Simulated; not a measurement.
# 2H-LaBr2 monolayer in a perpendicular field, part 2 of 2

Wanted: the out-of-plane response of the 2H-LaBr2 monolayer. A positive field points along +c.

Plane-wave DFT, PBE-D3(BJ), built-in PAW.

So far. Step 2 (Relaxing the slab): The lattice constant a goes from 4.191 to 4.083 Å.

### Step 3. Atoms held, field 0

A sawtooth potential applies the field, turning back in the middle of the vacuum. With the dipole correction the typed value is the field outside the slab. The induced dipole is small, so the SCF threshold is tight.

The cell differs from the one that the last finished run ended in (c 39.247 → 21.863 Å).

The input, input.yaml:

```yaml
crystal:
  lattice:
    - [4.0832854547, 0.0, 0.0]
    - [-2.0416427273, 3.5362289346, 0.0]
    - [0.0, 0.0, 21.862979891]
  atoms:
    - { symbol: Br, position: [0.3333333333, 0.6666666667, 0.4116547719], spin: 0.02 }
    - { symbol: La, position: [0.0, 0.0, 0.5], spin: 0.36 }
    - { symbol: Br, position: [0.3333333333, 0.6666666667, 0.5883452281], spin: 0.02 }
magnetization:
  spin_polarized: true
kpoints:
  mp_grid: { grid: [12, 12, 1] }
  band_path:
    path: [[0, 0, 0], [0.5, 0, 0], [0.33333333, 0.33333333, 0], [0, 0, 0]]
    npoints: 16
hamiltonian:
  xc: pbe
  dispersion: d3bj
scf:
  occupations: { method: fermi_dirac, width: 0.02585 }
  convergence: { dr2_threshold: 1.0e-10 }
efield:
  axis: 3
  dipole_correction: true
  ramp_position: 0.97
  ramp_width: 0.06
  amplitude: 0
output:
  dos: { projected: true, e_range: [-6, 5] }
  write_potential: true
  write_density: true
  volumetric_format: npy
  elf: true
```

Launch:

```sh
> dft run input.yaml --threads 2 --pin off --max-ram 3072MiB --backend cpu --events-out ev --progress --plain --runs-dir out
```

Numbers of over 12 decimals in the logs are rounded to 6 here.

What it wrote:

```text
La: projections on atomic orbitals take those of the free atom [Kr 4d10] 4f0 5s2 5p6 5d1 6s2, of charge +0.00 (hamiltonian.pseudopotentials.projection_atoms); the dataset's partial waves leave at most 1.9e-5 of an orbital's norm unspanned inside its sphere
[...]
Crystal: 3 atoms, lattice volume = 315.689 Å³
Basis set: ecut = 420 eV, 6145 PW (Γ)
Bands: 17, of which v1, the nominal top of the filled ones, is band 13 counted from 1 (12 counted from 0)
Symmetry: 6 space group operations
k-points: 19 of 144 (time reversal used)
[...]
Starting moments: Σ|m| = 0.4 μB on 3 of 3 sites
[...]
SCF iter   1: F=—  HF=-11821.834857 eV  |F-HF|=—  |Δ(HF+E_count)|=         —  Δρ=6.05e-3 (↑6.05e-3 ↓4.94e-3)  dr2=1.05e0  dr2_m=1.54e-2  M=0.411 μB ∫|m|=0.411 μB  β_m=1.00  ethr=3.10e-3  p=0.000 e·Å  D=1.91e-14 V/Å  ΔV_dip=-0.00 eV  dr2_dipole=1.40e-9  V_vac-E_F(+/−)=5.27/5.27 eV  ⟨swp⟩=7.1  Hψ=3855  notcnv=0
[...]
efield: sawtooth ramp at fractional position 0.9700 (set: `efield.ramp_position`, or a place that a band, a saddle search or an elastic batch's reference lends), width 0.0600; the density the first Hamiltonian is built on has a dipole p = 0.000 e·Å; the dipole correction subtracts the counter field D = 1.91e-14 V/Å, which shifts the + side's vacuum level by -0.00 eV against the − side's; the planar-averaged density in the ramp window peaks in size at 6.2e-8 e/Å³
[...]
SCF iter   2: F=—  HF=-11822.109069 eV  |F-HF|=—  |Δ(HF+E_count)|=   2.74e-1  Δρ=4.79e-3 (↑4.79e-3 ↓3.77e-3)  dr2=4.02e-1  dr2_m=2.52e-2  M=0.973 μB ∫|m|=0.974 μB  β_m=0.30  ethr=3.10e-3  p=0.000 e·Å  D=1.33e-5 V/Å  ΔV_dip=-0.00 eV  dr2_dipole=2.05e-9  V_vac-E_F(+/−)=4.78/4.78 eV  ⟨swp⟩=3.0  Hψ=1356  notcnv=0  κ⁻¹=1.0e0(r=1)
[...]
density mixer auto → broyden: gapped, with many states about μ (density of states about μ 0.97 of a free-electron gas's, 18 screened modes)
SCF iter   3: F=—  HF=-11822.412136 eV  |F-HF|=—  |Δ(HF+E_count)|=   3.03e-1  Δρ=2.53e-3 (↑2.53e-3 ↓2.42e-3)  dr2=5.05e-2  dr2_m=9.88e-3  M=1.000 μB ∫|m|=1.006 μB  β_m=1.00  ethr=1.61e-3  p=0.000 e·Å  D=1.29e-5 V/Å  ΔV_dip=-0.00 eV  dr2_dipole=1.09e-9  V_vac-E_F(+/−)=4.23/4.23 eV  ⟨swp⟩=2.1  Hψ=1035  notcnv=0  κ⁻¹=9.5e-2(r=2)
[...]
SCF iter  16: F=-11822.488955 eV  HF=-11822.488955 eV  |F-HF|=2.55e-11  |Δ(HF+E_count)|=  4.17e-10  Δρ=4.76e-8 (↑4.67e-8 ↓4.76e-8)  dr2=2.23e-11  dr2_m=1.37e-12  M=1.000 μB ∫|m|=1.016 μB  ethr=1.00e-12  p=0.000 e·Å  D=2.64e-9 V/Å  ΔV_dip=-0.00 eV  dr2_dipole=2.31e-17  V_vac-E_F(+/−)=3.87/3.87 eV  ⟨swp⟩=1.4  Hψ=1950  notcnv=0
SCF 1 converged in 16 iterations: F = -11822.488955 eV  dr2 = 2.23e-11
[...]
the search or the solves at the SCF's close seem to have found levels that the self-consistency loop had missed (the run counts 3). By its estimate they hold under 1e-12 electrons; where the run keeps them, the occupations were computed again with them
[...]
this state was not tested for a lower state beside it, because the mixer in use, unlike msr1, does not test its closes by its own steps (another_mixer; see scf.mixing.algorithm and scf.lower_state_search)
NSCF: frozen V_eff on 49 k-points
efield: sawtooth ramp at fractional position 0.9700 (kept from the solve that this one continues, or follows in the run), width 0.0600; the density the first Hamiltonian is built on has a dipole p = 0.000 e·Å; the dipole correction subtracts the counter field D = 2.64e-9 V/Å, which shifts the + side's vacuum level by -0.00 eV against the − side's; the planar-averaged density in the ramp window peaks in size at 2.1e-9 e/Å³
SCF converged after 16 iterations
Magnetization: 1.0000 μB (13.0000 up, 12.0000 down)
Absolute magnetization: 1.0162 μB (∫|ρ↑−ρ↓|, with the PAW one-centre terms)
[...]
Per-site moments (μB) at R_I (Å): [(0.016139, 1.257171), (0.355689, 1.257171), (0.016139, 1.257171)]
Free energy (F): -11822.488955 eV
[...]
Internal energy: -11822.488955 eV  (E = F + TS)
E sigma→0 (E₀):  -11822.488955 eV
Entropy (-TS):   -0.000000 eV (-0.000 meV/atom)
Fermi energy:    -0.270599 eV
Dipole field:    D = -0.000000 V/Å  (p = -0.000000 e·Å, saw-weighted, corrected)
Work function:   Φ+ = 3.8699 eV   Φ− = 3.8699 eV
Levels:          The Fermi level and band energies are counted from a zero that moves with the ramp; work functions are not
[...]
--- Band table (eV; the first three rows and the last of 38) ---
  k-point 0 ↑: bands = [... 9 lower, -4.4487, -4.3560, -4.3560, -0.6978, 0.3451, 0.6645, 0.6645, 0.8230]
  k-point 1 ↑: bands = [... 9 lower, -4.4470, -4.3961, -4.2620, -0.6994, 0.4030, 0.6360, 0.6392, 0.7900]
  k-point 2 ↑: bands = [... 9 lower, -4.5015, -4.4117, -4.2460, -0.7796, 0.4807, 0.5911, 0.6653, 0.7334]
  k-point 18 ↓: bands = [... 9 lower, -4.9535, -4.6580, -4.6158, 0.5298, 0.6690, 0.7549, 0.7880, 0.9153]
```

Wall time 28 s (2 threads of Arm Neoverse V1, shared host); peak memory 0.66 GiB.

In the SCF lines HF is the Harris–Foulkes energy and dr2 the Hartree energy of the density residual, in eV; the loop may stop once dr2 is under the threshold and the program's other checks hold. Hψ counts applications of the Hamiltonian.

Numbers from this step:

```yaml
total_moment: 1.0000 μB
site_moments: 0.01614, 0.3557, 0.01614 μB
dipole_along_the_normal: -4.36e-9 e·Å
gap_along_the_path: 0.5732 eV
ionisation_energy_upper_face: 4.131 eV
electron_affinity_upper_face: 3.557 eV
gap_the_smaller_of_path_and_mesh: 0.5732 eV
```

Running mean over a fixed 2.8 Å (it still follows the layers) of the planar mean; the ramp of the sawtooth is left out. Electron's electrostatic potential energy less the Fermi level against z:

```tsv
z (Å)	electron's electrostatic potential energy less the Fermi level (eV)
3	3.87
4	3.87
5	3.87
6	3.84
7	3.24
8	-0.710
9	-3.91
10	-7.81
11	-7.04
12	-7.55
13	-3.36
14	-0.137
15	3.47
16	3.85
17	3.87
18	3.87
```

The density of states has structure finer than the step of the table below, so its rows give means over 0.2 eV, whole bins alone (the curve runs from -6 to 0.7 eV). Peaks (eV: height): total -5.28: 11.1, -5.20: 11.1, -4.87: 11.9, -4.81: 13.3, -4.57: 18.1, -4.13: 17.0, -4.07: 22.0; up -5.45: 5.75, -5.28: 7.91, -4.90: 6.77, -4.62: 9.58, -4.13: 11.7, -3.96: 4.98, -0.65: 8.08; down -5.20: 8.49, -4.81: 12.2, -4.57: 12.9, -4.07: 16.8, -3.93: 6.57, 0.42: 5.18.

Table of density of states by energy, zero at the Fermi level of the run, which the smearing sets inside the gap; means over each step; values in states/eV a cell:

```tsv
energy (eV)	total	up	down
-5.8	0.0313	0.0313	0
-5.6	1.83	1.46	0.364
-5.4	6.27	3.58	2.69
-5.2	7.23	2.87	4.36
-5.0	5.59	3.67	1.92
-4.8	6.64	2.24	4.40
-4.6	8.63	4.55	4.08
-4.4	4.80	2.37	2.43
-4.2	11.6	6.92	4.67
-4.0	9.17	2.97	6.19
-3.8	0	0	0
-3.6	0	0	0
-3.4	0	0	0
-3.2	0	0	0
-3.0	0	0	0
-2.8	0	0	0
-2.6	0	0	0
-2.4	0	0	0
-2.2	0	0	0
-2.0	0	0	0
-1.8	0	0	0
-1.6	0	0	0
-1.4	0	0	0
-1.2	0	0	0
-1.0	0	0	0
-0.8	0.146	0.146	0
-0.6	3.78	3.78	0
-0.4	1.33	1.33	0
-0.2	0.0348	0.0348	0
0.0	0	0	0
0.2	0.00867	0	0.00867
0.4	3.20	0	3.20
0.6	1.86	0.317	1.55
```

Projected DOS per atom over height of the atomic layer and energy from the Fermi level. Layers: Br La Br from below.

Ten even steps from '0' (0.00 states/eV) to '9' (3.77 states/eV), each cell a mean:
```
050
030
000
010
060
000
000
000
000
000
000
000
000
000
000
919
818
828
727
737
313
000
```
Columns: height of the atomic layer (Å) from 9 to 12.9; rows upwards: energy from the Fermi level (eV) from -5.96 to 0.7.

Projected DOS per atom, spin up over height of the atomic layer and energy from the Fermi level. Layers: Br La Br from below.

Ten even steps from '_' (0.00 states/eV) to '@' (2.29 states/eV), each cell a mean:
```
__::__
______
______
__::__
__@@__
______
______
______
______
______
______
______
______
______
______
##__##
##..##
**..**
**::**
++::++
--::--
______
```
Columns: height of the atomic layer (Å) from 9 to 12.9; rows upwards: energy from the Fermi level (eV) from -5.96 to 0.7.

Projected DOS per atom, spin down over height of the atomic layer and energy from the Fermi level. Layers: Br La Br from below.

Values in states/eV, 22 rows by 3 columns, each cell a mean:
```
0.05 1.59 0.05
0.06 1.35 0.06
0.00 0.00 0.00
0.00 0.00 0.00
0.00 0.00 0.00
0.00 0.00 0.00
0.00 0.00 0.00
0.00 0.00 0.00
0.00 0.00 0.00
0.00 0.00 0.00
0.00 0.00 0.00
0.00 0.00 0.00
0.00 0.00 0.00
0.00 0.00 0.00
0.02 0.00 0.02
2.13 0.30 2.13
1.50 0.28 1.50
1.58 0.45 1.58
1.41 0.48 1.41
1.49 0.69 1.49
0.42 0.21 0.42
0.00 0.00 0.00
```
Columns: height of the atomic layer (Å) from 9 to 12.9; rows upwards: energy from the Fermi level (eV) from -5.96 to 0.7.

Deep bands are left out, so band numbers here count from the lowest band kept and differ from the log's. Electronic bands along the path, in eV, zero at the Fermi level of the run, which the smearing sets inside the gap; # counts the bands kept:

```tsv
point	up #7	up #8	up #9	up #10	down #7	down #8	down #9	down #10
Γ	-0.43	0.62	0.94	0.94	0.64	0.86	1.14	1.14
halfway	-0.64	0.78	0.84	0.95	0.42	0.97	1.07	1.08
M	-0.66	0.82	0.84	0.86	0.31	0.98	1.05	1.06
halfway	-0.50	0.78	0.87	0.89	0.51	1.02	1.03	1.04
K	-0.26	0.67	0.87	0.95	0.80	0.94	1.03	1.06
halfway	-0.65	0.78	0.84	0.93	0.42	0.98	1.06	1.07
Γ	-0.43	0.62	0.94	0.94	0.64	0.86	1.14	1.14
```

Spin density in the ca plane at fractional y = 0.667, with atoms of Br within 0.2 Å of it.

Ten even steps from '0' (-0.002 e/Å³) to '9' (0.075 e/Å³), each cell a mean:
```
00000000000000000000001368520000000000000000
00000000000000000000001389520000000000000000
00000000000000000000001378520000000000000000
00000000000000000000001245310000000000000000
00000000000000000000000122210000000000000000
00000000000000000000000011000000000000000000
00000000000000000000000000000000000000000000
00000000000000000000000000000000000000000000
00000000000000000000000001000000000000000000
00000000000000000000000122100000000000000000
00000000000000000000001244310000000000000000
```
Columns run along c (16.0 Å, from fractional 0.09 to 0.82 of the cell), rows up along a (4.1 Å). Atoms in or near the plane, at fractional coordinates: Br at (0.41, 0.33), Br at (0.59, 0.33).

Valence density in the ca plane at fractional y = 0.667, with atoms of Br within 0.2 Å of it. It is the smooth field of the valence electrons, not physical close to the nuclei.

Values in units of 1e-1 e/Å³, 6 rows by 16 columns, each cell a mean:
```
0.0 0.0 0.0 0.0 0.0 0.0 0.3 0.6 1.8 2.8 0.8 0.4 0.1 0.0 0.0 0.0
0.0 0.0 0.0 0.0 0.0 0.1 0.5 1.0 1.7 2.3 1.0 0.7 0.1 0.0 0.0 0.0
0.0 0.0 0.0 0.0 0.0 0.2 3.5 6.6 2.0 1.2 5.0 5.6 0.7 0.0 0.0 0.0
0.0 0.0 0.0 0.0 0.0 0.5 7.5 7.8 3.8 1.5 8.2 8.2 1.9 0.0 0.0 0.0
0.0 0.0 0.0 0.0 0.0 0.4 6.9 9.1 3.3 1.4 8.2 8.8 1.6 0.0 0.0 0.0
0.0 0.0 0.0 0.0 0.0 0.2 2.1 4.2 1.7 1.4 3.3 3.5 0.5 0.0 0.0 0.0
```
Columns run along c (16.0 Å, from fractional 0.09 to 0.82 of the cell), rows up along a (4.1 Å). Atoms in or near the plane, at fractional coordinates: Br at (0.41, 0.33), Br at (0.59, 0.33).

ELF in the ca plane at fractional y = 0.667, with atoms of Br within 0.2 Å of it. It is the smooth field of the valence electrons, not physical close to the nuclei.

Ten even steps from '0' (0.00) to '9' (0.89), each cell a mean:
```
00000000000000000123210245310232210000000000
00000000000000000000000267410000000000000000
00000000000000000122210256310122100000000000
00000000000000013577752122113677642100000000
00000000000000146899986210147999975210000000
00000000000001258997798510379868997410000000
00000000000001368970169721488303998520000000
00000000000001369960069721488202998520000000
00000000000001358996698510379757997410000000
00000000000000246899996200148999985310000000
00000000000000024678862112114788753100000000
```
Columns run along c (16.0 Å, from fractional 0.09 to 0.82 of the cell), rows up along a (4.1 Å). Atoms in or near the plane, at fractional coordinates: Br at (0.41, 0.33), Br at (0.59, 0.33).

The gap is 0.57 eV, with the valence edge 4.13 eV and the conduction edge 3.56 eV under the upper vacuum level. Spin-orbit coupling, left out in this run, matters for the bands of elements this heavy.

### Step 4. Single point, field 0.1 V/Å

input.yaml: that of step 3 with these lines changed.

```diff
@@ -27,5 +27,4 @@
   ramp_width: 0.06
-  amplitude: 0
+  amplitude: 0.1
 output:
-  dos: { projected: true, e_range: [-6, 5] }
   write_potential: true
@@ -33,2 +32 @@
   volumetric_format: npy
-  elf: true
```

What it wrote:

```text
[...]
Crystal: 3 atoms, lattice volume = 315.689 Å³
Basis set: ecut = 420 eV, 6145 PW (Γ)
Bands: 17, of which v1, the nominal top of the filled ones, is band 13 counted from 1 (12 counted from 0)
Symmetry: 6 space group operations
k-points: 19 of 144 (time reversal used)
[...]
Starting moments: Σ|m| = 0.4 μB on 3 of 3 sites
[...]
k-point 0 ↑: bands = [... 9 lower, -4.4486, -4.3506, -4.3506, -0.6983, 0.3446, 0.6641, 0.6641, 0.8227]
  k-point 1 ↑: bands = [... 9 lower, -4.4581, -4.3859, -4.2612, -0.6998, 0.4026, 0.6356, 0.6387, 0.7897]
  k-point 2 ↑: bands = [... 9 lower, -4.5089, -4.4051, -4.2457, -0.7800, 0.4802, 0.5908, 0.6648, 0.7331]
  k-point 18 ↓: bands = [... 9 lower, -4.9530, -4.6560, -4.6151, 0.5294, 0.6686, 0.7545, 0.7877, 0.9149]
[key lines of the parts left out:]
SCF converged after 17 iterations
Magnetization: 1.0000 μB (13.0000 up, 12.0000 down)
Free energy (F): -11822.491032 eV
Fermi energy:    -0.271022 eV
Dipole field:    D = 0.023808 V/Å  (p = 0.041536 e·Å, saw-weighted, corrected)
```

It took 28 s on 2 threads; peak memory 0.65 GiB; 55 s of CPU time.

The dipole is 0.0415 e·Å, and the gap 0.573 eV.

### Step 5. Atoms held, field -0.1 V/Å

input.yaml: that of step 4 with these lines changed.

```diff
@@ -27,3 +27,3 @@
   ramp_width: 0.06
-  amplitude: 0.1
+  amplitude: -0.1
 output:
```

What it wrote:

```text
[...]
Crystal: 3 atoms, lattice volume = 315.689 Å³
Basis set: ecut = 420 eV, 6145 PW (Γ)
Bands: 17, of which v1, the nominal top of the filled ones, is band 13 counted from 1 (12 counted from 0)
Symmetry: 6 space group operations
k-points: 19 of 144 (time reversal used)
[...]
Starting moments: Σ|m| = 0.4 μB on 3 of 3 sites
[...]
k-point 0 ↑: bands = [... 9 lower, -4.4486, -4.3506, -4.3506, -0.6983, 0.3446, 0.6641, 0.6641, 0.8227]
  k-point 1 ↑: bands = [... 9 lower, -4.4581, -4.3859, -4.2612, -0.6998, 0.4026, 0.6356, 0.6387, 0.7897]
  k-point 2 ↑: bands = [... 9 lower, -4.5089, -4.4051, -4.2457, -0.7800, 0.4802, 0.5908, 0.6648, 0.7331]
  k-point 18 ↓: bands = [... 9 lower, -4.9530, -4.6560, -4.6151, 0.5294, 0.6686, 0.7545, 0.7877, 0.9149]
[key lines of the parts left out:]
SCF converged after 17 iterations
Magnetization: 1.0000 μB (13.0000 up, 12.0000 down)
Free energy (F): -11822.491032 eV
Fermi energy:    -0.271022 eV
Dipole field:    D = -0.023808 V/Å  (p = -0.041536 e·Å, saw-weighted, corrected)
```

It took 29 s on 2 threads; peak memory 0.65 GiB.

The dipole is -0.0415 e·Å, and the gap 0.573 eV.

### Step 6. Response, atoms held

This step: plane-wave DFT, PBE-D3(BJ), built-in PAW; response to a field along the normal, atoms held.

The dipoles give the slope, and the difference of two potentials shows where the field is screened.

Numbers from this step:

| Item | Value |
| --- | --- |
| equivalent conductor thickness p/(ε₀AE) | 5.205 Å |
| distance between the outer atoms | 3.863 Å |

The dipole of the cell by applied field:

```tsv
applied field (V/Å)	dipole of the cell (e·Å)
-0.1000	-0.0415
0.0000	0
0.1000	0.0415
```

The total moment stays at 1.000 μB for applied field from -0.1 to 0.1 V/Å.

Local field over the applied field, running mean. From the potentials at -0.1 and 0.1 V/Å; running mean over 2.5 Å. Table of local field over applied field by z:

z (Å), local field over applied field and a bar from the least value:
```
      4.5      0.999 ##############################
      5.0      0.998 ##############################
      5.5      0.993 ##############################
      6.0      0.978 #############################
      6.5      0.938 ############################
      7.0      0.849 #########################
      7.5      0.708 ####################
      8.0      0.545 ##############
      8.5      0.384 ########
      9.0      0.253 ####
      9.5      0.174 #
     10.0      0.143 
     10.5      0.142 
     11.0      0.145 
     11.5      0.141 
     12.0      0.147 
     12.5      0.190 ##
     13.0      0.284 #####
     13.5      0.427 ##########
     14.0      0.591 ################
     14.5      0.750 #####################
     15.0      0.879 ##########################
     15.5      0.953 ############################
     16.0      0.984 #############################
     16.5      0.995 ##############################
     17.0      0.998 ##############################
     17.5      1.000 ##############################
```

Electrons, planar mean, per unit field. Table of induced electron density by z:

```tsv
z (Å)	induced electron density (e/Å³ per V/Å)
4.5	2.6e-6
5.0	8.6e-6
5.5	2.9e-5
6.0	9.3e-5
6.5	2.9e-4
7.0	8.2e-4
7.5	0.00204
8.0	0.00340
8.5	0.00218
9.0	7.9e-4
9.5	9.9e-5
10.0	-5.4e-4
10.5	4.1e-4
11.0	-2.5e-4
11.5	-6.6e-5
12.0	5.6e-4
12.5	-3.6e-4
13.0	-0.00101
13.5	-0.00276
14.0	-0.00317
14.5	-0.00163
15.0	-6.2e-4
15.5	-2.1e-4
16.0	-6.8e-5
16.5	-2.0e-5
17.0	-6.2e-6
17.5	-1.9e-6
```

By hand: between -0.1 and 0.1 V/Å the dipole changes by 0.08307 e·Å, a slope of 0.4154 e·Å²/V. A perfect conductor of thickness t has p = ε₀AEt, so t = 180.95 × 0.4154 / 14.439 = 5.21 Å (e/ε₀ = 180.95 V·Å, A in Å²).

The induced dipole is that of a conductor 5.21 Å thick.

### Step 7. Results

```
gap without field                          : 0.573 eV
ionisation energy, upper face              : 4.13 eV
electron affinity, upper face              : 3.56 eV
equivalent conductor thickness, atoms held : 5.21 Å
```

The induced dipole equals that of a perfect conductor 5.21 Å thick, while the outer atoms lie 3.86 Å apart; an out-of-plane ε follows only once a thickness t is chosen, by 1 − 1/ε = 5.21 Å / t. The gap stays within 0.01 eV of 0.57 eV over the fields run, up to 0.1 V/Å in size. Semilocal functionals give gaps that are too small, and excitons are not included. The magnetic order is the one reached from the typed start; other orders were not compared. Spin-orbit coupling is left out, which matters for the bands of elements this heavy.

[Logs are printed without paths, hosts, clocks, repeated set-up lines and the standing remarks that a program may print on its own settings, such as how far it seeks lower states.]

[Hosts, paths, dates, database ids (printed as entryN), source tags and the programs' standing remarks are cut or masked in the printed files.]

[Maps of the electrostatic potential energy from the program leave out the sawtooth potential of an applied field or a dipole correction, so their vacuum need not be flat; planar profiles and work functions include it.]
